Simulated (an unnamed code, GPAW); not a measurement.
**Y/Pt(100): work function by functional and basis**

Wanted: work functions and dipole of Y/Pt(100), with the cost of each level.

Main program and level: GPAW 26.7.0 and the unnamed code; unnamed-code plane waves; slab in vacuum with a dipole correction, relaxation, in the first sound run; inputs show where later runs differ.

### Step 1. Starting point

The cell holds 17 atoms: 16 Pt and 1 Y. Cell: a = 5.544 Å, b = 5.544 Å, c = 26.686 Å, α = 90.0°, β = 90.0°, γ = 90.0°. Vacuum lies along c.

### Step 2. Relaxation

Forces are removed first; all later runs use this geometry. The lowest 8 atoms are held at bulk positions and keep their forces.

input.yaml

```yaml
crystal:
  lattice:
    - [5.5437171645, 0.0, 0.0]
    - [0.0, 5.5437171645, 0.0]
    - [0.0, 0.0, 26.6863016588]
  atoms:
    - { symbol: Pt, position: [0.25, 0.25, 0.3372516775] }
    - { symbol: Pt, position: [0.0, 0.0, 0.4106975983] }
    - { symbol: Pt, position: [0.25, 0.25, 0.4841435192] }
    - { symbol: Pt, position: [0.0, 0.0, 0.5575894401] }
    - { symbol: Pt, position: [0.25, 0.75, 0.3372516775] }
    - { symbol: Pt, position: [0.0, 0.5, 0.4106975983] }
    - { symbol: Pt, position: [0.25, 0.75, 0.4841435192] }
    - { symbol: Pt, position: [0.0, 0.5, 0.5575894401] }
    - { symbol: Pt, position: [0.75, 0.25, 0.3372516775] }
    - { symbol: Pt, position: [0.5, 0.0, 0.4106975983] }
    - { symbol: Pt, position: [0.75, 0.25, 0.4841435192] }
    - { symbol: Pt, position: [0.5, 0.0, 0.5575894401] }
    - { symbol: Pt, position: [0.75, 0.75, 0.3372516775] }
    - { symbol: Pt, position: [0.5, 0.5, 0.4106975983] }
    - { symbol: Pt, position: [0.75, 0.75, 0.4841435192] }
    - { symbol: Pt, position: [0.5, 0.5, 0.5575894401] }
    - { symbol: "Y", position: [0.25, 0.25, 0.6627483225] }
kpoints:
  mp_grid: { grid: [6, 6, 1] }
hamiltonian:
  xc: pbe
scf:
  occupations: { method: fermi_dirac, width: 0.1 }
efield:
  axis: 3
  dipole_correction: true
  ramp_width: 0.05
relax:
  f_tol: 0.02
  max_steps: 60
  constraints: [{ sites: [0, 1, 4, 5, 8, 9, 12, 13] }]
output:
  write_potential: true
  write_density: true
  volumetric_format: npy
```

Launch:

```sh
> dft run input.yaml --threads 4 --pin off --max-ram 8192MiB --backend cpu --events-out ev --progress --plain --runs-dir out
```

Numbers of over 12 decimals in the logs are rounded to 6 here.

Log:

```text
Engine: dft, aarch64-unknown-linux-gnu
Pseudopotentials: kind: paw
Pseudopotential: Pt, paw, valence charge 18, recommended cutoff 420 eV (normal), Pt.paw
Pseudopotential: Y, paw, valence charge 11, recommended cutoff 420 eV (normal), Y.paw
Functional definition: PBE
  parameter kappa = 0.804
  parameter beta = 0.066725
  exchange = pbe_x(kappa = kappa, mu = beta*pi^2/3)
  correlation = pbe_c(beta = beta)
Crystal: 17 atoms, lattice volume = 820.145 Å³
Basis set: ecut = 420 eV, 16037 PW (Γ), exchange–correlation on 80×80×360 points (8 copies of the dense FFT grid, shifted against one another)
Bands: 180, of which v1, the nominal top of the filled ones, is band 150 counted from 1 (149 counted from 0)
Symmetry: 8 space group operations
Space group: P4mm (ITA 99), of the structure as read, at distance tolerance 9.4e-5 Å
k-points: 10 of 36
Non-local potential: Pt, projectors of the file, l = 0: 3, l = 1: 2, l = 2: 2, l = 3: 1
Non-local potential: Y, projectors of the file, l = 0: 3, l = 1: 2, l = 2: 2, l = 3: 1
PAW form: soft (Blöchl's): semilocal exchange-correlation on the pseudo side does not see the compensation charge
PAW one-centre angular grid: Pt, 590 points (default); XC on 64 Gauss nodes
PAW one-centre angular grid: Y, 590 points (default); XC on 64 Gauss nodes
Initial density: superposition of atomic densities (neutral atoms: chi_scale 0, normalization atom), corrected by the library's trained network
Initial wavefunctions: pseudopotential atomic-orbital guess
Functional: x = pbe(κ = 0.804, μ = 0.219515), c = pbe(β = 0.066725)
SCF iter   1: F=—  HF=-204210.720680 eV  |F-HF|=—  |Δ(HF+E_count)|=         —  Δρ=1.03e-2  dr2=1.04e1  ethr=1.77e-3  p=0.416 e·Å  D=9.18e-2 V/Å  ΔV_dip=-2.45 eV  dr2_dipole=1.87e-1  V_vac-E_F(+/−)=2.69/5.14 eV  ⟨swp⟩=7.7  Hψ=7265  notcnv=0  defer=37
efield: sawtooth ramp at fractional position 0.9750 (placed from the atoms, in the widest stretch of the axis that holds none; the zero of the levels goes with the place), width 0.0500; the density the first Hamiltonian is built on has a dipole p = 0.416 e·Å; the dipole correction subtracts the counter field D = 9.18e-2 V/Å, which shifts the + side's vacuum level by -2.45 eV against the − side's; the planar-averaged density in the ramp window peaks in size at 4.0e-6 e/Å³
preconditioner: auto → LDOS  [metal: Δε(μ)=0.027 eV  Ē_g=6.470 eV  σ=0.100 eV  W_gap=0.07  n_scr=158 (ndim 8)  ℏωp=16.9 eV  f_vac=0.593  D(μ)=28.93/eV (n_scr^D=200)  β→1.0]
SCF iter   2: F=—  HF=-204210.527571 eV  |F-HF|=—  |Δ(HF+E_count)|=   1.93e-1  Δρ=3.83e-3  dr2=2.73e-1  ethr=1.77e-3  p=0.461 e·Å  D=1.02e-1 V/Å  ΔV_dip=-2.71 eV  dr2_dipole=5.67e-3  V_vac-E_F(+/−)=2.95/5.66 eV  ⟨swp⟩=2.0  Hψ=2163  notcnv=0  defer=72
SCF iter   3: F=—  HF=-204210.530928 eV  |F-HF|=—  |Δ(HF+E_count)|=   3.36e-3  Δρ=1.98e-3  dr2=2.77e-1  ethr=9.14e-5  p=0.430 e·Å  D=9.50e-2 V/Å  ΔV_dip=-2.53 eV  dr2_dipole=3.08e-3  V_vac-E_F(+/−)=3.00/5.54 eV  ⟨swp⟩=2.1  Hψ=2766  notcnv=0  defer=74
SCF iter   4: F=—  HF=-204210.510359 eV  |F-HF|=—  |Δ(HF+E_count)|=   2.06e-2  Δρ=8.15e-4  dr2=1.77e-2  ethr=9.14e-5  p=0.445 e·Å  D=9.81e-2 V/Å  ΔV_dip=-2.62 eV  dr2_dipole=2.31e-3  V_vac-E_F(+/−)=3.03/5.64 eV  ⟨swp⟩=2.0  Hψ=2620  notcnv=0  defer=74
SCF iter   5: F=—  HF=-204210.509721 eV  |F-HF|=—  |Δ(HF+E_count)|=   6.37e-4  Δρ=3.39e-4  dr2=4.97e-3  ethr=5.91e-6  p=0.439 e·Å  D=9.69e-2 V/Å  ΔV_dip=-2.59 eV  dr2_dipole=1.56e-4  V_vac-E_F(+/−)=3.05/5.64 eV  ⟨swp⟩=2.2  Hψ=2701  notcnv=0  defer=74
SCF iter   6: F=—  HF=-204210.508656 eV  |F-HF|=—  |Δ(HF+E_count)|=   1.07e-3  Δρ=1.16e-4  dr2=4.08e-4  ethr=1.66e-6  p=0.438 e·Å  D=9.67e-2 V/Å  ΔV_dip=-2.58 eV  dr2_dipole=1.78e-5  V_vac-E_F(+/−)=3.06/5.64 eV  ⟨swp⟩=2.1  Hψ=2436  notcnv=0  defer=71
SCF iter   7: F=—  HF=-204210.508653 eV  |F-HF|=—  |Δ(HF+E_count)|=   3.26e-6  Δρ=5.67e-5  dr2=5.54e-5  ethr=1.36e-7  p=0.438 e·Å  D=9.67e-2 V/Å  ΔV_dip=-2.58 eV  dr2_dipole=1.02e-5  V_vac-E_F(+/−)=3.07/5.65 eV  ⟨swp⟩=2.0  Hψ=2539  notcnv=0  defer=71
SCF iter   8: F=-204210.508680 eV  HF=-204210.508684 eV  |F-HF|=3.96e-6  |Δ(HF+E_count)|=   3.13e-5  Δρ=2.13e-5  dr2=7.73e-6  ethr=3.34e-9  p=0.438 e·Å  D=9.66e-2 V/Å  ΔV_dip=-2.58 eV  dr2_dipole=3.25e-8  V_vac-E_F(+/−)=3.07/5.65 eV  ⟨swp⟩=12.8  Hψ=16194  notcnv=0
SCF 1 converged in 8 iterations: F = -204210.508680 eV  dr2 = 7.73e-6
  greatest PAW one-centre occupation: 1.000 electrons in one spin orbital (limit 2), on the Pt atom at site 10 (counted from 0), in its partial waves of l = 0
relax step   1: F+E_penalty+E_count = -204210.50868001 eV  Δ(F+E_penalty+E_count) = +0.000e0 eV  max|allowed force component| = 3.631e0 eV/Å  Δτ_max = 0.0000 Å  (8 SCF iters, dr2 threshold 1.00e-5 eV, accepted)
Initial density: handed on by an earlier stage of this run
Initial wavefunctions: those handed on with the density
iter 1 solved again at ethr=1.58e-4 eV; its pass at ethr=3.10e-3 eV (dr2=4.71e-1 eV) is discarded
SCF iter   1: F=—  HF=-204211.549668 eV  |F-HF|=—  |Δ(HF+E_count)|=         —  Δρ=4.09e-3  dr2=5.84e-1  ethr=1.58e-4  p=0.438 e·Å  D=9.66e-2 V/Å  ΔV_dip=-2.58 eV  dr2_dipole=6.37e-2  V_vac-E_F(+/−)=3.09/5.67 eV  ⟨swp⟩=1.6  Hψ=5646  notcnv=0  defer=75
efield: sawtooth ramp at fractional position 0.9750 (handed on by an earlier solve), width 0.0500; the density the first Hamiltonian is built on has a dipole p = 0.438 e·Å; the dipole correction subtracts the counter field D = 9.66e-2 V/Å, which shifts the + side's vacuum level by -2.58 eV against the − side's; the planar-averaged density in the ramp window peaks in size at 2.3e-6 e/Å³
eigensolver tolerance schedule calibrated: the retry pair's looser diagonalisation under-reported the residual by θ = 0.19 (0.15/decade); ethr = c·dr2/N_el runs at the constant in force after the calibration composes with the one it found (an armed cap, an earlier calibration), c = 4.5e-2
preconditioner: auto → LDOS  [metal: Δε(μ)=0.007 eV  Ē_g=6.643 eV  σ=0.100 eV  W_gap=0.02  n_scr=158 (ndim 8)  ℏωp=16.9 eV  f_vac=0.598  D(μ)=27.91/eV (n_scr^D=200)  β→1.0]
SCF iter   2: F=—  HF=-204211.527114 eV  |F-HF|=—  |Δ(HF+E_count)|=   2.26e-2  Δρ=2.11e-3  dr2=1.63e-1  ethr=8.78e-5  p=0.473 e·Å  D=1.04e-1 V/Å  ΔV_dip=-2.78 eV  dr2_dipole=6.80e-3  V_vac-E_F(+/−)=2.87/5.66 eV  ⟨swp⟩=2.1  Hψ=2809  notcnv=0  defer=75
SCF iter   3: F=—  HF=-204211.519430 eV  |F-HF|=—  |Δ(HF+E_count)|=   7.68e-3  Δρ=1.19e-3  dr2=5.59e-2  ethr=2.44e-5  p=0.471 e·Å  D=1.04e-1 V/Å  ΔV_dip=-2.77 eV  dr2_dipole=7.15e-3  V_vac-E_F(+/−)=2.88/5.65 eV  ⟨swp⟩=2.4  Hψ=3126  notcnv=0  defer=75
[...]
relax step   4: F+E_penalty+E_count = -204213.10576552 eV  Δ(F+E_penalty+E_count) = -6.799e-1 eV  max|allowed force component| = 2.207e0 eV/Å  Δτ_max = 0.1950 Å  (7 SCF iters, dr2 threshold 1.00e-4 eV, accepted)
[...]
relax step   5: F+E_penalty+E_count = -204213.40211431 eV  Δ(F+E_penalty+E_count) = -2.963e-1 eV  max|allowed force component| = 2.154e-1 eV/Å  Δτ_max = 0.1930 Å  (7 SCF iters, dr2 threshold 1.00e-4 eV, accepted)
[...]
relax step   6: F+E_penalty+E_count = -204213.42222335 eV  Δ(F+E_penalty+E_count) = -2.011e-2 eV  max|allowed force component| = 1.282e-1 eV/Å  Δτ_max = 0.0707 Å  (7 SCF iters, dr2 threshold 2.90e-6 eV, accepted)
[...]
relax step   7: F+E_penalty+E_count = -204213.42709818 eV  Δ(F+E_penalty+E_count) = -4.875e-3 eV  max|allowed force component| = 1.825e-2 eV/Å  Δτ_max = 0.0225 Å  (7 SCF iters, dr2 threshold 1.03e-6 eV, accepted)
iter 1 solved again at ethr=3.16e-10 eV; its pass at ethr=3.10e-3 eV (dr2=9.44e-7 eV) is discarded
SCF iter   1: F=—  HF=-204213.427065 eV  |F-HF|=—  |Δ(HF+E_count)|=         —  Δρ=7.44e-6  dr2=9.44e-7  ethr=3.16e-10  p=0.611 e·Å  D=1.35e-1 V/Å  ΔV_dip=-3.60 eV  dr2_dipole=2.43e-8  V_vac-E_F(+/−)=2.07/5.66 eV  ⟨swp⟩=1.2  Hψ=4222  notcnv=0  defer=87
efield: sawtooth ramp at fractional position 0.9750 (handed on by an earlier solve), width 0.0500; the density the first Hamiltonian is built on has a dipole p = 0.611 e·Å; the dipole correction subtracts the counter field D = 1.35e-1 V/Å, which shifts the + side's vacuum level by -3.60 eV against the − side's; the planar-averaged density in the ramp window peaks in size at 1.1e-6 e/Å³
preconditioner: auto → LDOS  [metal: Δε(μ)=0.002 eV  Ē_g=6.791 eV  σ=0.100 eV  W_gap=0.01  n_scr=158 (ndim 8)  ℏωp=16.9 eV  f_vac=0.613  D(μ)=25.93/eV (n_scr^D=176)  β→1.0]
SCF iter   2: F=—  HF=-204213.427099 eV  |F-HF|=—  |Δ(HF+E_count)|=   3.39e-5  Δρ=4.39e-6  dr2=5.85e-7  ethr=3.16e-10  p=0.611 e·Å  D=1.35e-1 V/Å  ΔV_dip=-3.60 eV  dr2_dipole=1.44e-8  V_vac-E_F(+/−)=2.07/5.66 eV  ⟨swp⟩=2.0  Hψ=2614  notcnv=0  defer=87
SCF iter   3: F=—  HF=-204213.427099 eV  |F-HF|=—  |Δ(HF+E_count)|=   1.19e-7  Δρ=3.70e-6  dr2=2.64e-7  ethr=1.96e-10  p=0.611 e·Å  D=1.35e-1 V/Å  ΔV_dip=-3.60 eV  dr2_dipole=1.04e-9  V_vac-E_F(+/−)=2.07/5.66 eV  ⟨swp⟩=2.0  Hψ=2607  notcnv=0  defer=87
SCF iter   4: F=-204213.427099 eV  HF=-204213.427099 eV  |F-HF|=1.99e-8  |Δ(HF+E_count)|=   1.56e-7  Δρ=7.37e-7  dr2=1.55e-8  ethr=3.34e-11  p=0.611 e·Å  D=1.35e-1 V/Å  ΔV_dip=-3.60 eV  dr2_dipole=7.93e-10  V_vac-E_F(+/−)=2.07/5.66 eV  ⟨swp⟩=8.4  Hψ=13064  notcnv=0
SCF 8 converged in 4 iterations: F = -204213.427099 eV  dr2 = 1.55e-8
relax step   8: F+E_penalty+E_count = -204213.42709895 eV  Δ(F+E_penalty+E_count) = -7.683e-7 eV  max|allowed force component| = 1.826e-2 eV/Å  Δτ_max = 0.0000 Å  (4 SCF iters, accepted)
NSCF: frozen V_eff on 10 k-points
the band table was solved once a step of the walk had ended and its energy, with any forces and stress, was formed, with the checks that follow a solve (8346 applications of the Hamiltonian). They found nothing against the state; the energy, forces and stress were not computed again (output.eigenvalues in the input reference)
WARN: The input density's exchange-correlation potential varies sharply where the density is thin. Do not read a vacuum level from v_tot or v_xc, or from such a field of the output density. On a cell that repeats whose density bears no net charge and no dipole along the vacuum's axis use v_es (v_loc + v_h of the components); under efield.dipole_correction with no amplitude use v_es + v_field, which holds any external [...]
SCF converged after 4 iterations
Free energy (F): -204213.427099 eV
Harris-Foulkes:  -204213.427099 eV  (|F-HF|=1.99e-8)
Internal energy: -204212.606972 eV  (E = F + TS)
E sigma→0 (E₀):  -204213.017035 eV
Entropy (-TS):   -0.820127 eV (-48.243 meV/atom)
Fermi energy:    4.656878 eV
Dipole field:    D = 0.134837 V/Å  (p = 0.611136 e·Å, saw-weighted, corrected)
Work function:   Φ+ = 2.0653 eV   Φ− = 5.6636 eV
Levels:          The Fermi level and band energies are counted from a zero that moves with the ramp; work functions are not
--- Per-component energies (eV) ---
  E_band       = -7507.271445
  E_kinetic    = 10496.226312
  E_local      = -577400.921917  (includes V_loc(G=0)·N_el)
  E_nonlocal   = 3252.961528
  E_hartree    = 282900.244732
  E_xc         = -4351.873955
  E_vxc        = -5030.376692  (∫ρ·V_xc dr)
  E_paw        = -154091.191555  (= ΣΔE_a)
  E_vpaw       = -4672.890696  (= ΣTr[D̂ρ^β])
  E_aug_tail   = 0.003265  (compensation charges beyond the density's cutoff)
  E_efield     = 0.041202  (sawtooth field / dipole correction)
  E_vefield    = 47.195550  (∫n·V_field dr)
  E_ewald      = 234981.903417
  E_smearing   = -0.820127  (= −TS)
  E_closure    = 0.000000  (closes the sum)
  Σ components = -204213.427099   (vs F -204213.427099, Δ=0.00e0)
--- Forces (eV/Å), atoms counted from 1 ---
  atom   1  Pt    -0.00000000     0.00000000    -0.07037485
  atom   2  Pt     0.09391468     0.09391468     0.08652781
  atom   3  Pt     0.00000000     0.00000000     0.01414979
  atom   4  Pt     0.00820023     0.00820023    -0.01826175
  atom   5  Pt     0.00000000     0.00000000    -0.08359381
  atom   6  Pt     0.09391468    -0.09391468     0.08652781
  atom   7  Pt     0.00000000     0.00000000     0.01122058
  atom   8  Pt     0.00820023    -0.00820023    -0.01826175
  atom   9  Pt    -0.00000000     0.00000000    -0.08359381
  atom  10  Pt    -0.09391468     0.09391468     0.08652781
  atom  11  Pt     0.00000000     0.00000000     0.01122058
  atom  12  Pt    -0.00820023     0.00820023    -0.01826175
  atom  13  Pt    -0.00000000     0.00000000    -0.09979907
  atom  14  Pt    -0.09391468    -0.09391468     0.08652781
  atom  15  Pt     0.00000000     0.00000000     0.01432937
  atom  16  Pt    -0.00820023    -0.00820023    -0.01826175
  atom  17  Y      0.00000000     0.00000000     0.01334003
  max |Σ_I F_I| component: 3.69e-5 eV/Å
--- Band table (eV; the first three rows and the last of 10) ---
  k-point 0: bands = [... 146 lower, 4.8179, 4.8179, 5.1962, 5.2302, 5.3020, 5.4017, 5.5654, 5.5654, ... 26 higher]
  k-point 1: bands = [... 146 lower, 4.6518, 4.7228, 4.8322, 4.8839, 4.8985, 5.0845, 5.2123, 5.3499, ... 26 higher]
  k-point 2: bands = [... 146 lower, 4.5354, 4.5631, 4.6495, 4.6773, 4.7553, 4.9095, 4.9169, 4.9856, ... 26 higher]
  k-point 9: bands = [... 146 lower, 3.7295, 3.7295, 4.4247, 4.5769, 4.5769, 4.6437, 4.6570, 4.6907, ... 26 higher]
--- Relaxed structure (8 steps of the walk, 8 accepted, 0 SCFs on fresh bases) ---
  F+E_penalty+E_count = -204213.42709895 eV   max|allowed force component| = 1.826e-2 eV/Å
  atoms:
    - { symbol: Pt, position: [0.250000, 0.250000, 0.337252] }
    - { symbol: Pt, position: [0.0, 0.0, 0.410698] }
    - { symbol: Pt, position: [0.250000, 0.250000, 0.487617] }
    - { symbol: Pt, position: [-0.00561181, -0.00561181, 0.563683] }
    - { symbol: Pt, position: [0.250000, 0.75, 0.337252] }
    - { symbol: Pt, position: [0.0, 0.500000, 0.410698] }
    - { symbol: Pt, position: [0.250000, 0.75, 0.486532] }
    - { symbol: Pt, position: [-0.00561181, 0.505612, 0.563683] }
    - { symbol: Pt, position: [0.75, 0.250000, 0.337252] }
    - { symbol: Pt, position: [0.500000, 0.0, 0.410698] }
    - { symbol: Pt, position: [0.75, 0.250000, 0.486532] }
    - { symbol: Pt, position: [0.505612, -0.00561181, 0.563683] }
    - { symbol: Pt, position: [0.75, 0.75, 0.337252] }
    - { symbol: Pt, position: [0.500000, 0.500000, 0.410698] }
    - { symbol: Pt, position: [0.75, 0.75, 0.484932] }
    - { symbol: Pt, position: [0.505612, 0.505612, 0.563683] }
    - { symbol: Y, position: [0.250000, 0.250000, 0.631661] }
```

Elapsed: 8.6 min, on 4 threads of Arm Neoverse N1, shared host; peak memory 3.2 GiB; 34 min of CPU time.

Relaxation path:

```csv
step,energy less that of the first step (eV),largest force component (eV/Å)
1,0.0000,3.6310
2,-1.0030,3.8566
3,-1.9172,3.4697
4,-2.5971,2.2071
5,-2.8934,0.2154
6,-2.9135,0.1282
7,-2.9184,0.0183
8,-2.9184,0.0183
```

The run keeps the 8 symmetry operations that it works with, so distortions that break them were not tested.

The atoms that moved most (Å):

```csv
atom,dx,dy,dz,length
Y17,0.000,0.000,-0.830,0.830
Pt16,0.031,0.031,0.163,0.168
Pt12,0.031,-0.031,0.163,0.168
Pt8,-0.031,0.031,0.163,0.168
Pt4,-0.031,-0.031,0.163,0.168
Pt3,0.000,0.000,0.093,0.093
Pt7,0.000,0.000,0.064,0.064
Pt11,0.000,0.000,0.064,0.064
```

Numbers from this step:

```yaml
free_energy: -204213.4271 eV
smearing_term_ts: 0.8201 eV
symmetry_operations: 8
upper_work_function: 2.065 eV
lower_work_function: 5.664 eV
dipole_along_the_normal: 0.6111 e·Å
dipole_field: 0.1348 V/Å
vacuum_level_above: 6.722 eV
vacuum_level_below: 10.32 eV
```

The electrostatic potential energy of an electron (with the applied field's), less the Fermi level, planar mean oscillates, so the rows of the table below give means over windows of 2.08 Å about each position, cut where the curve ends. Its maxima inside the range that stand out by 2 % of the span (Å: eV): 0.9: 5.66, 9.9: -2.82, 12.0: -2.29, 14.1: -1.82, 16.2: -0.485. Its minima: 9.0: -20.0, 11.0: -20.4, 13.0: -20.2, 15.0: -20.0, 16.9: -2.23.

Electrostatic potential energy of an electron (with the applied field's), less the Fermi level, planar mean against z; means over each step:

z (Å), electrostatic potential energy of an electron (with the applied field's), less the Fermi level, planar mean (eV) and a bar from the least value:
```
     1.04        5.4 #############################
     3.12        5.7 ##############################
     5.20        5.7 ##############################
     7.28        3.8 ###########################
     9.36      -11.5 
    11.44      -11.7 
    13.52      -11.3 #
    15.60       -9.7 ####
    17.68       -0.1 ####################
    19.76        2.0 ########################
    21.84        2.1 ########################
    23.92        2.1 ########################
    26.00        2.3 ########################
```

The valence density, planar mean oscillates, so the rows of the table below give means over windows of 1.93 Å about each position, cut where the curve ends. Its maxima inside the range that stand out by 2 % of the span (Å: e/Å³): 9.0: 2.03, 11.0: 2.07, 13.0: 2.03, 15.0: 2.02. Its minima: 9.9: 0.451, 12.0: 0.408, 13.9: 0.387.

Table of valence density, planar mean by z; means over each step:

```csv
z (Å),"valence density, planar mean (e/Å³)"
4.83,6.6e-5
6.76,0.0154
8.69,1.10
10.62,1.20
12.55,1.17
14.48,1.13
16.41,0.395
18.34,0.0288
20.27,4.8e-4
22.20,2.2e-5
```

The relaxation lowered the energy of the cell by 2.92 eV.

[end of part 1 of 3]

[Logs are printed without paths, hosts, clocks, repeated set-up lines and the standing remarks that a program may print on its own settings, such as how far it seeks lower states.]

[Hosts, paths, dates, database ids (printed as entryN), source tags and the programs' standing remarks are cut or masked in the printed files.]
